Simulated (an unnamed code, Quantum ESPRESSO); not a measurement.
# The work function of Pt(110), 7 layers, level by level, part 3 of 6

How much energy does it take to lift an electron out of Pt(110), 7 layers, and how far do the settings matter?

Quantum ESPRESSO 7.5; plane-wave DFT, PBE, GBRV ultrasoft pseudopotentials; cross-check by the unnamed code with PAW datasets.

So far. Step 5 (Macroscopic average): Where the running mean is not flat inside, average.x's window, rounded to the grid, doesn't match the spacings there. Step 6 (Density by pp.x): The density integrates to 112.000 electrons, as the 112 of the input ask.

## 7. Projections on atomic orbitals

Projections on atomic orbitals tell which layers and orbitals hold the states near the zero of energy.

The input, pdos.in:

```
&projwfc
  prefix = 'scf'
  outdir = './out'
  filpdos = 'pdos'
  Emin = -2.195
  Emax = 9.805
  DeltaE = 0.1
  ngauss = 0
  degauss = 0.01
/
```

On the command line:

```bash
$ OMP_NUM_THREADS=1 mpirun -n 8 projwfc.x -in pdos.in > pdos.out
```

What it wrote:

```text
[banner, memory and clock lines left out]
Program PROJWFC v.7.5 starts

          URL

     ./out/scf.save/

     IMPORTANT: XC functional enforced from input :
     Exchange-correlation= PBE
                           (   1   4   3   4   0   0   0)
     Any further DFT definition will be discarded
     Please, verify this is what you really want

     negative rho (up, down):  1.245E+00 0.000E+00

     Gaussian broadening (read from input): ngauss,degauss=   0    0.010000

     Calling projwave ....
     one sub-group per band group will be used

     linear algebra parallelized on   4 procs

  Problem Sizes
  natomwfc =           84
  nx       =           42
  nbnd     =           67
  nkstot   =           30
  npwx     =         1008
  nkb      =          126

     Atomic states used for projection
     (read from pseudopotential files):

     state #   1: atom   1 (Pt ), wfc  1 (l=1 m= 1)
     state #   2: atom   1 (Pt ), wfc  1 (l=1 m= 2)
     state #   3: atom   1 (Pt ), wfc  1 (l=1 m= 3)
     state #   4: atom   1 (Pt ), wfc  2 (l=2 m= 1)
     state #   5: atom   1 (Pt ), wfc  2 (l=2 m= 2)
     state #   6: atom   1 (Pt ), wfc  2 (l=2 m= 3)
     state #   7: atom   1 (Pt ), wfc  2 (l=2 m= 4)
     state #   8: atom   1 (Pt ), wfc  2 (l=2 m= 5)
     state #   9: atom   1 (Pt ), wfc  3 (l=0 m= 1)
     state #  10: atom   1 (Pt ), wfc  4 (l=1 m= 1)
     state #  11: atom   1 (Pt ), wfc  4 (l=1 m= 2)
     state #  12: atom   1 (Pt ), wfc  4 (l=1 m= 3)
     state #  13: atom   2 (Pt ), wfc  1 (l=1 m= 1)
     state #  14: atom   2 (Pt ), wfc  1 (l=1 m= 2)
     state #  15: atom   2 (Pt ), wfc  1 (l=1 m= 3)
     state #  16: atom   2 (Pt ), wfc  2 (l=2 m= 1)
     state #  17: atom   2 (Pt ), wfc  2 (l=2 m= 2)
     state #  18: atom   2 (Pt ), wfc  2 (l=2 m= 3)
     state #  19: atom   2 (Pt ), wfc  2 (l=2 m= 4)
     state #  20: atom   2 (Pt ), wfc  2 (l=2 m= 5)
     state #  21: atom   2 (Pt ), wfc  3 (l=0 m= 1)
     state #  22: atom   2 (Pt ), wfc  4 (l=1 m= 1)
     state #  23: atom   2 (Pt ), wfc  4 (l=1 m= 2)
     state #  24: atom   2 (Pt ), wfc  4 (l=1 m= 3)
     state #  25: atom   3 (Pt ), wfc  1 (l=1 m= 1)
     state #  26: atom   3 (Pt ), wfc  1 (l=1 m= 2)
     state #  27: atom   3 (Pt ), wfc  1 (l=1 m= 3)
     state #  28: atom   3 (Pt ), wfc  2 (l=2 m= 1)
     state #  29: atom   3 (Pt ), wfc  2 (l=2 m= 2)
     state #  30: atom   3 (Pt ), wfc  2 (l=2 m= 3)
     state #  31: atom   3 (Pt ), wfc  2 (l=2 m= 4)
     state #  32: atom   3 (Pt ), wfc  2 (l=2 m= 5)
     state #  33: atom   3 (Pt ), wfc  3 (l=0 m= 1)
     state #  34: atom   3 (Pt ), wfc  4 (l=1 m= 1)
     state #  35: atom   3 (Pt ), wfc  4 (l=1 m= 2)
     state #  36: atom   3 (Pt ), wfc  4 (l=1 m= 3)
     state #  37: atom   4 (Pt ), wfc  1 (l=1 m= 1)
     state #  38: atom   4 (Pt ), wfc  1 (l=1 m= 2)
     state #  39: atom   4 (Pt ), wfc  1 (l=1 m= 3)
     state #  40: atom   4 (Pt ), wfc  2 (l=2 m= 1)
     state #  41: atom   4 (Pt ), wfc  2 (l=2 m= 2)
     state #  42: atom   4 (Pt ), wfc  2 (l=2 m= 3)
     state #  43: atom   4 (Pt ), wfc  2 (l=2 m= 4)
     state #  44: atom   4 (Pt ), wfc  2 (l=2 m= 5)
     state #  45: atom   4 (Pt ), wfc  3 (l=0 m= 1)
     state #  46: atom   4 (Pt ), wfc  4 (l=1 m= 1)
     state #  47: atom   4 (Pt ), wfc  4 (l=1 m= 2)
     state #  48: atom   4 (Pt ), wfc  4 (l=1 m= 3)
     state #  49: atom   5 (Pt ), wfc  1 (l=1 m= 1)
     state #  50: atom   5 (Pt ), wfc  1 (l=1 m= 2)
     state #  51: atom   5 (Pt ), wfc  1 (l=1 m= 3)
     state #  52: atom   5 (Pt ), wfc  2 (l=2 m= 1)
     state #  53: atom   5 (Pt ), wfc  2 (l=2 m= 2)
     state #  54: atom   5 (Pt ), wfc  2 (l=2 m= 3)
     state #  55: atom   5 (Pt ), wfc  2 (l=2 m= 4)
     state #  56: atom   5 (Pt ), wfc  2 (l=2 m= 5)
     state #  57: atom   5 (Pt ), wfc  3 (l=0 m= 1)
     state #  58: atom   5 (Pt ), wfc  4 (l=1 m= 1)
     state #  59: atom   5 (Pt ), wfc  4 (l=1 m= 2)
     state #  60: atom   5 (Pt ), wfc  4 (l=1 m= 3)
     state #  61: atom   6 (Pt ), wfc  1 (l=1 m= 1)
     state #  62: atom   6 (Pt ), wfc  1 (l=1 m= 2)
     state #  63: atom   6 (Pt ), wfc  1 (l=1 m= 3)
     state #  64: atom   6 (Pt ), wfc  2 (l=2 m= 1)
     state #  65: atom   6 (Pt ), wfc  2 (l=2 m= 2)
     state #  66: atom   6 (Pt ), wfc  2 (l=2 m= 3)
     state #  67: atom   6 (Pt ), wfc  2 (l=2 m= 4)
     state #  68: atom   6 (Pt ), wfc  2 (l=2 m= 5)
     state #  69: atom   6 (Pt ), wfc  3 (l=0 m= 1)
     state #  70: atom   6 (Pt ), wfc  4 (l=1 m= 1)
     state #  71: atom   6 (Pt ), wfc  4 (l=1 m= 2)
     state #  72: atom   6 (Pt ), wfc  4 (l=1 m= 3)
     state #  73: atom   7 (Pt ), wfc  1 (l=1 m= 1)
     state #  74: atom   7 (Pt ), wfc  1 (l=1 m= 2)
     state #  75: atom   7 (Pt ), wfc  1 (l=1 m= 3)
     state #  76: atom   7 (Pt ), wfc  2 (l=2 m= 1)
     state #  77: atom   7 (Pt ), wfc  2 (l=2 m= 2)
     state #  78: atom   7 (Pt ), wfc  2 (l=2 m= 3)
     state #  79: atom   7 (Pt ), wfc  2 (l=2 m= 4)
     state #  80: atom   7 (Pt ), wfc  2 (l=2 m= 5)
     state #  81: atom   7 (Pt ), wfc  3 (l=0 m= 1)
     state #  82: atom   7 (Pt ), wfc  4 (l=1 m= 1)
     state #  83: atom   7 (Pt ), wfc  4 (l=1 m= 2)
     state #  84: atom   7 (Pt ), wfc  4 (l=1 m= 3)

[... projections of each state ...]
Lowdin Charges:

     Atom #   1: total charge =  15.9235, s =  0.4489,
     Atom #   1: total charge =  15.9235, p =  6.7215, pz=  2.1550, px=  2.2479, py=  2.3186,
     Atom #   1: total charge =  15.9235, d =  8.7531, dz2=  1.7322, dxz=  1.8666, dyz=  1.8624, dx2-y2=  1.6895, dxy=  1.6024,
     Atom #   2: total charge =  16.0467, s =  0.3926,
     Atom #   2: total charge =  16.0467, p =  7.0122, pz=  2.3148, px=  2.3478, py=  2.3496,
     Atom #   2: total charge =  16.0467, d =  8.6420, dz2=  1.8480, dxz=  1.6326, dyz=  1.7787, dx2-y2=  1.7424, dxy=  1.6402,
     Atom #   3: total charge =  15.9908, s =  0.3587,
     Atom #   3: total charge =  15.9908, p =  7.0020, pz=  2.3427, px=  2.3232, py=  2.3361,
     Atom #   3: total charge =  15.9908, d =  8.6301, dz2=  1.6564, dxz=  1.6874, dyz=  1.8281, dx2-y2=  1.7809, dxy=  1.6772,
     Atom #   4: total charge =  16.0004, s =  0.3504,
     Atom #   4: total charge =  16.0004, p =  6.9832, pz=  2.3146, px=  2.3330, py=  2.3357,
     Atom #   4: total charge =  16.0004, d =  8.6667, dz2=  1.8030, dxz=  1.6526, dyz=  1.8174, dx2-y2=  1.7413, dxy=  1.6524,
     Atom #   5: total charge =  15.9908, s =  0.3587,
     Atom #   5: total charge =  15.9908, p =  7.0020, pz=  2.3427, px=  2.3232, py=  2.3361,
     Atom #   5: total charge =  15.9908, d =  8.6301, dz2=  1.6564, dxz=  1.6874, dyz=  1.8281, dx2-y2=  1.7809, dxy=  1.6772,
     Atom #   6: total charge =  16.0467, s =  0.3926,
     Atom #   6: total charge =  16.0467, p =  7.0122, pz=  2.3148, px=  2.3478, py=  2.3496,
     Atom #   6: total charge =  16.0467, d =  8.6420, dz2=  1.8480, dxz=  1.6326, dyz=  1.7787, dx2-y2=  1.7424, dxy=  1.6402,
     Atom #   7: total charge =  15.9235, s =  0.4489,
     Atom #   7: total charge =  15.9235, p =  6.7215, pz=  2.1550, px=  2.2479, py=  2.3186,
     Atom #   7: total charge =  15.9235, d =  8.7531, dz2=  1.7322, dxz=  1.8666, dyz=  1.8624, dx2-y2=  1.6895, dxy=  1.6024,
     Spilling Parameter:   0.0007
```

Read from the output:

- spilling of the projection: 7.00e-4

Projected DOS an atom over height of the atomic layer and energy from the Fermi level. Columns are the atomic layers from the bottom up.

Values in states/eV, 22 rows by 7 columns, each cell a mean:
```
0.30 0.26 0.23 0.27 0.23 0.26 0.30
0.32 0.29 0.26 0.22 0.26 0.29 0.32
0.86 0.75 0.71 0.64 0.71 0.75 0.86
2.05 1.76 1.71 1.63 1.71 1.76 2.05
2.39 1.76 1.28 1.69 1.28 1.76 2.39
2.25 1.26 1.13 1.74 1.13 1.26 2.25
1.49 1.17 1.20 1.11 1.20 1.17 1.49
1.77 1.40 1.58 1.36 1.58 1.40 1.77
1.95 1.25 1.35 0.97 1.35 1.25 1.95
1.81 1.35 1.34 1.10 1.34 1.35 1.81
1.65 1.66 1.49 1.92 1.49 1.66 1.65
1.63 1.72 2.02 1.97 2.02 1.72 1.63
1.28 1.68 1.57 1.63 1.57 1.68 1.28
1.65 1.95 1.57 1.62 1.57 1.95 1.65
0.97 1.53 1.12 1.08 1.12 1.53 0.97
0.62 1.30 1.23 1.11 1.23 1.30 0.62
0.86 1.55 1.66 1.41 1.66 1.55 0.86
0.53 1.06 1.37 1.21 1.37 1.06 0.53
0.32 0.63 1.02 0.98 1.02 0.63 0.32
0.22 0.40 0.53 0.53 0.53 0.40 0.22
0.11 0.18 0.22 0.23 0.22 0.18 0.11
0.08 0.13 0.17 0.18 0.17 0.13 0.08
```
Columns: height of the atomic layer (Å) from 8.03 to 16.3 (not evenly spaced); rows upwards: energy from the Fermi level (eV) from -8 to 1.5.

The atomic orbitals miss 0.1 % of the occupied states; for empty states the projections can miss much more.

## 8. Self-consistent run: open boundaries by the effective screening medium

The effective screening medium with bc1 puts vacuum on both sides and removes the images along the normal. The slab must sit about z = 0, symmetry is kept, and the .esm1 file holds the planar potential.

The input, esm.in:

```
&control
  prefix = 'esm'
  outdir = './out'
  pseudo_dir = './pseudo'
  calculation = 'scf'
  tprnfor = .true.
/
&system
  ibrav = 0
  nat = 7
  ntyp = 1
  ecutwfc = 40
  ecutrho = 200
  occupations = 'smearing'
  smearing = 'mv'
  degauss = 0.02
  assume_isolated = 'esm'
  esm_bc = 'bc1'
/
&electrons
  conv_thr = 1e-07
  mixing_beta = 0.4
  electron_maxstep = 120
  mixing_mode = 'local-TF'
/
ATOMIC_SPECIES
  Pt  195.0840  pt_pbe_v1.4.uspp.F.UPF
CELL_PARAMETERS angstrom
  3.92000000000000 0.00000000000000 0.00000000000000
  0.00000000000000 2.77185858225127 0.00000000000000
  0.00000000000000 0.00000000000000 24.31557574675380
ATOMIC_POSITIONS crystal
  Pt  0.000000000000 0.000000000000 -0.169859732500
  Pt  0.500000000000 0.500000000000 -0.120114998200
  Pt  0.000000000000 0.000000000000 -0.056997593000
  Pt  0.500000000000 0.500000000000 -0.000000000000
  Pt  0.000000000000 0.000000000000 0.056997593000
  Pt  0.500000000000 0.500000000000 0.120114998200
  Pt  0.000000000000 0.000000000000 0.169859732500
K_POINTS automatic
  8 10 1 0 0 0
```

On the command line:

```bash
$ OMP_NUM_THREADS=1 mpirun -n 8 pw.x -nk 4 -in esm.in > esm.out
```

What it wrote:

```text
[banner, memory and clock lines left out]
Program PWSCF v.7.5 starts
[citation notice left out]

[...]
Message from routine setup:
[...]
bravais-lattice index     =            0
     lattice parameter (alat)  =       7.4077  a.u.
     unit-cell volume          =    1782.9464 (a.u.)^3
     number of atoms/cell      =            7
     number of atomic types    =            1
     number of electrons       =       112.00
     number of Kohn-Sham states=           67
     kinetic-energy cutoff     =      40.0000  Ry
     charge density cutoff     =     200.0000  Ry
     scf convergence threshold =      1.0E-07
     mixing beta               =       0.4000
     number of iterations used =            8  local-TF  mixing
     Exchange-correlation=  SLA  PW   PBX  PBC
                           (   1   4   3   4   0   0   0)

     Effective Screening Medium Method
     Boundary Conditions: Vacuum-Slab-Vacuum
     total charge in unit cell        =   0.0000
     grid points for fit at edges     =        4

[...]
PseudoPot. # 1 for Pt read from file:
     ./pseudo/pt_pbe_v1.4.uspp.F.UPF
     Pseudo is Ultrasoft + core correction, Zval = 16.0
     Generated by new atomic code, or converted to UPF format
     Using radial grid of  985 points,  6 beta functions with:
                l(1) =   0
                l(2) =   0
                l(3) =   1
                l(4) =   1
                l(5) =   2
                l(6) =   2
     Q(r) pseudized with  8 coefficients,  rinner =    1.300   1.300   1.300
                                                       1.300   1.300

     atomic species   valence    mass     pseudopotential
     Pt               16.00   195.08400     Pt( 1.00)

      8 Sym. Ops., with inversion, found

[...]
number of k points=    30  Marzari-Vanderbilt smearing, width (Ry)=  0.0200
[...]
Dense  grid:    85213 G-vectors     FFT dimensions: (  36,  24, 216)

     Smooth grid:    60937 G-vectors     FFT dimensions: (  30,  24, 192)

     Initial potential from superposition of free atoms

     starting charge     108.4999, renormalised to     112.0000

     negative rho (up, down):  1.341E+00 0.000E+00
     Starting wfcs are   84 randomized atomic wfcs

     Self-consistent Calculation

     iteration #  1     ecut=    40.00 Ry     beta= 0.40
     Davidson diagonalization with overlap
     c_bands:  1 eigenvalues not converged
     ethr =  1.00E-02,  avg # of iterations =  7.0

     negative rho (up, down):  1.295E+00 0.000E+00

     total energy              =   -1475.05427145 Ry
     estimated scf accuracy    <      10.41373042 Ry

     iteration #  2     ecut=    40.00 Ry     beta= 0.40
[...]
negative rho (up, down):  1.274E+00 0.000E+00

[...]
total energy              =   -1474.25557022 Ry
     estimated scf accuracy    <       3.28249989 Ry

     iteration #  3     ecut=    40.00 Ry     beta= 0.40
[...]
negative rho (up, down):  1.282E+00 0.000E+00

[...]
total energy              =   -1474.34127583 Ry
     estimated scf accuracy    <       0.43526857 Ry

     iteration #  4     ecut=    40.00 Ry     beta= 0.40
[...]
c_bands:  5 eigenvalues not converged
     c_bands:  3 eigenvalues not converged
     c_bands:  3 eigenvalues not converged
     c_bands:  2 eigenvalues not converged
     c_bands:  4 eigenvalues not converged
     c_bands:  4 eigenvalues not converged
[...]
negative rho (up, down):  1.303E+00 0.000E+00

[...]
total energy              =   -1474.62844473 Ry
     estimated scf accuracy    <       0.06664546 Ry

     iteration #  5     ecut=    40.00 Ry     beta= 0.40
[...]
c_bands:  1 eigenvalues not converged
     c_bands:  1 eigenvalues not converged
     c_bands:  5 eigenvalues not converged
     c_bands:  4 eigenvalues not converged
[...]
negative rho (up, down):  1.333E+00 0.000E+00

[...]
total energy              =   -1474.65245969 Ry
     estimated scf accuracy    <       0.02314656 Ry

     iteration #  6     ecut=    40.00 Ry     beta= 0.40
[...]
negative rho (up, down):  1.330E+00 0.000E+00

[...]
total energy              =   -1474.65505372 Ry
     estimated scf accuracy    <       0.03117782 Ry

[...]
iteration # 14     ecut=    40.00 Ry     beta= 0.40
[...]
negative rho (up, down):  1.245E+00 0.000E+00

[...]
total energy              =   -1474.67425195 Ry
     estimated scf accuracy    <       0.00000110 Ry

     iteration # 15     ecut=    40.00 Ry     beta= 0.40
[...]
c_bands:  1 eigenvalues not converged
[...]
negative rho (up, down):  1.245E+00 0.000E+00

[...]
total energy              =   -1474.67408964 Ry
     estimated scf accuracy    <       0.00000110 Ry

     iteration # 16     ecut=    40.00 Ry     beta= 0.40
[...]
negative rho (up, down):  1.245E+00 0.000E+00

[...]
total energy              =   -1474.67406186 Ry
     estimated scf accuracy    <       0.00000031 Ry

     iteration # 17     ecut=    40.00 Ry     beta= 0.40
[...]
negative rho (up, down):  1.245E+00 0.000E+00

[...]
End of self-consistent calculation

          k = 0.0000 0.0000 0.0000 (  7637 PWs)   bands (ev):

   -58.1884 -58.1779 -58.1193 -58.0663 -58.0345 -57.9861 -57.9629 -57.9553
   -57.8891 -57.8814 -57.8456 -57.8208 -57.8028 -57.8011 -57.7307 -57.3907
   -57.3907 -57.3658 -57.3658 -57.1810 -57.1800 -14.8214 -13.6599 -12.2673
   -11.8830 -11.4193 -11.3125 -10.9273 -10.8843 -10.0829  -9.7653  -9.4328
    -9.3355  -9.1820  -9.1712  -8.7486  -8.7442  -8.7299  -8.3738  -8.2529
    -8.1860  -8.1836  -7.8702  -7.6539  -7.3384  -7.0978  -7.0928  -6.8982
    -6.7913  -6.7650  -6.6249  -6.4874  -6.0271  -5.9005  -5.5865  -5.5448
    -5.4189  -5.1002  -4.9740  -4.7878  -3.6937  -2.1498  -1.3133  -0.7478
     0.0137   0.1844   0.2650

          k = 0.0000 0.1414 0.0000 (  7601 PWs)   bands (ev):

   -58.1792 -58.1775 -58.1114 -58.0655 -58.0292 -58.0079 -57.9818 -57.9625
   -57.9115 -57.9093 -57.8355 -57.8304 -57.8266 -57.7971 -57.7299 -57.4137
   -57.4136 -57.3675 -57.3675 -57.1782 -57.1772 -14.5554 -13.4095 -12.0554
   -11.6457 -11.1806 -11.1703 -10.7209 -10.6258 -10.0243  -9.9109  -9.6790
    -9.4457  -9.4042  -9.3899  -9.1093  -8.7260  -8.6644  -8.5609  -8.3268
    -8.0955  -8.0821  -7.8201  -7.4840  -7.4187  -7.2030  -7.0475  -6.8717
    -6.8401  -6.7198  -6.4805  -6.3885  -6.1817  -5.8283  -5.7292  -5.6035
    -5.3897  -5.2732  -4.9736  -4.8050  -3.4820  -1.1396  -1.1004  -0.5451
     0.2419   0.4117   0.7564

[...]
the Fermi energy is    -5.2763 ev

!    total energy              =   -1474.67404312 Ry
     estimated scf accuracy    <       0.00000003 Ry
     smearing contrib. (-TS)   =      -0.00018751 Ry
     internal energy E=F+TS    =   -1474.67385561 Ry

     The total energy is F=E-TS. E is the sum of the following terms:
     one-electron contribution =   24906.29637870 Ry
     hartree contribution      =  -12464.65342113 Ry
     xc contribution           =    -398.11410243 Ry
     ewald contribution        =  -13518.20271075 Ry

     convergence has been achieved in  17 iterations

     negative rho (up, down):  1.245E+00 0.000E+00

     Forces acting on atoms (cartesian axes, Ry/au):

     atom    1 type  1   force =     0.00000000    0.00000000   -0.00034118
     atom    2 type  1   force =     0.00000000    0.00000000    0.00036293
     atom    3 type  1   force =     0.00000000    0.00000000   -0.00557799
     atom    4 type  1   force =     0.00000000    0.00000000    0.00000000
     atom    5 type  1   force =     0.00000000    0.00000000    0.00557799
     atom    6 type  1   force =     0.00000000    0.00000000   -0.00036293
     atom    7 type  1   force =     0.00000000    0.00000000    0.00034118

     Total force =     0.007920     Total SCF correction =     0.001422
     SCF correction compared to forces is large: reduce conv_thr to get better values

[...]
```

Numbers from this step:

| Quantity | Value |
| --- | --- |
| Fermi energy | -5.276 eV |
| vacuum line at the lower end of the cell, over the Fermi level | 5.276 eV |
| vacuum line at the upper end of the cell, over the Fermi level | 5.276 eV |

The potential energy, planar mean oscillates, so the rows of the table below give means over windows of 1.36 Å about each position, cut where the curve ends. Its maxima inside the range that stand out by 2 % of the span (Å: eV): -3.5: -12.8, -2.1: -6.19, -0.7: -9.11, 0.7: -9.11, 2.1: -6.19, 3.5: -12.8. Its minima: -4.0: -14.7, -3.0: -15.1, -1.4: -14.6, 0.0: -14.9, 1.4: -14.6, 3.0: -15.1, 4.0: -14.7.

Electrostatic potential energy of an electron; zero at the Fermi level. Potential energy, planar mean against z; means over each step:

| z (Å) | potential energy, planar mean (eV) |
| --- | --- |
| -11.48 | 5.28 |
| -10.12 | 5.28 |
| -8.76 | 5.28 |
| -7.40 | 5.27 |
| -6.04 | 4.90 |
| -4.68 | -5.57 |
| -3.32 | -14.0 |
| -1.96 | -10.5 |
| -0.60 | -12.2 |
| 0.76 | -12.2 |
| 2.12 | -10.4 |
| 3.48 | -14.1 |
| 4.84 | -3.38 |
| 6.20 | 5.04 |
| 7.56 | 5.27 |
| 8.92 | 5.28 |
| 10.28 | 5.28 |
| 11.64 | 5.28 |

The vacuum levels are read from the outermost 0.7 Å of the cell on either side.

The run needed 17 iterations to bring the estimated error under 1e-07 Ry; the largest force on any atom, held or free, is 0.14 eV/Å.

The upper level is 5.276 eV against 5.274 eV from the periodic run.

(Continued in part 4 of 6.)

[Logs are printed without paths, hosts, clocks, repeated set-up lines and the standing remarks that a program may print on its own settings, such as how far it seeks lower states.]

[Hosts, paths, dates, database ids (printed as entryN), source tags and the programs' standing remarks are cut or masked in the printed files.]

[Maps of the electrostatic potential energy from the unnamed code leave out the sawtooth potential of an applied field or a dipole correction, so their vacuum need not be flat; planar profiles and work functions include it.]
